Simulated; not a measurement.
# Calculated records

## KLuSeS (built on the sites of a database entry of KLuS2): relaxing the cell for a phonon run

It takes space group R3m (No. 160, trigonal). The conventional cell has a = 3.985 Å, b = 3.985 Å, c = 22.185 Å, α = 90.00°, β = 90.00°, γ = 120.00°. K has 3 S at 3.16 Å and 3 Se at 3.21 Å nearest. Nearest to Lu lie 3 S at 2.70 Å and 3 Se at 2.79 Å. Nearest to S lie 3 Lu at 2.70 Å and 3 K at 3.16 Å. Nearest to Se lie 3 Lu at 2.79 Å and 3 K at 3.21 Å. Farther neighbours and most contacts between anions are not listed.

```
K Lu S Se
1.0
     1.99271    1.15049    7.39508
    -1.99271    1.15049    7.39508
     0.00000   -2.30098    7.39508
K Lu S Se
1 1 1 1
Cartesian
  0.0000 0.0000 -0.0514
  0.0000 0.0000 11.1681
  0.0000 0.0000 5.1782
  0.0000 0.0000 16.9830
```

* method: DFT PBEsol, scalar-relativistic, plane waves, PAW
* program: unnamed code
* settings of one run: cutoff 420 eV, 9×9×9 k-mesh, fixed occupations
* cost: 4 runs, 49 s in all on 8 threads of Arm Neoverse V2, shared host (the runs of this entry)
* notes: The structure was built from a prototype and need not be the compound’s stable phase. Spin-orbit coupling is left out, which can matter for the heavy elements here. The starting cell was built on a prototype and not taken from a measurement, so the phase need not exist.
* space group after relaxation (within 0.01 Å): R3m
* lattice constant a: 3.985 Å
* lattice constant b: 3.985 Å
* lattice constant c: 22.185 Å
* volume per atom: 25.4 Å³
* gap on the k-mesh: 1.86 eV

The largest force component left is 0.099 meV/Å and the pressure is 0.000 GPa, within the tolerances set. The cell now holds 25.43 Å³/atom. The relaxation keeps the symmetry of its start, so it says nothing on stability against lower symmetry.

[Logs are printed without paths, hosts, clocks, repeated set-up lines and the standing remarks that a program may print on its own settings, such as how far it seeks lower states.]

[Hosts, paths, dates, database ids (printed as entryN), source tags and the programs' standing remarks are cut or masked in the printed files.]
